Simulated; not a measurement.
# Calculated records

```json
{"subject": "ScAlNi3: relaxing a made-up structure", "lattice_ang": [[4.2348, 0.0, 0.0], [0.0, 4.2348, 0.0], [0.0, 0.0, 4.2348]], "atoms": [["Ni", 0.5, 0.5, 0.0], ["Ni", 0.5, 0.0, 0.5], ["Ni", 1.0, 0.5, 0.5], ["Sc", 0.0, 0.0, 1.0], ["Al", 0.5, 0.5, 0.5]], "method": "DFT, PBEsol, plane-wave PAW, files of the set soft_1, scalar-relativistic, ferromagnetic start, cell and ions relaxed at zero pressure; PAW set soft_1", "program": "unnamed code", "settings": "cutoff 420 eV, 7×7×7 k-mesh, Fermi-Dirac occupations, smearing width 0.05 eV, collinear spin, PAW set soft 1, starting moments 1 1 1 0 0 μB", "cost": "1 run, 15 s in all on 4 threads of Arm Neoverse V2, shared host (the runs of this entry)", "notes": "The program’s warnings: seeded moment not kept.", "results": {"space_group_relaxed": "Pm-3m", "conventional_cell": "a = 4.235, b = 4.235, c = 4.235 Å; α = 90.0°, β = 90.0°, γ = 90.0°", "volume_per_atom": "15.19 Å³ (guess 13.43)", "total_moment": "0.00 μB in the cell of 5 atoms"}}
```

[Logs are printed without paths, hosts, clocks, repeated set-up lines and the standing remarks that a program may print on its own settings, such as how far it seeks lower states.]

[Hosts, paths, dates, database ids (printed as entryN), source tags and the programs' standing remarks are cut or masked in the printed files.]
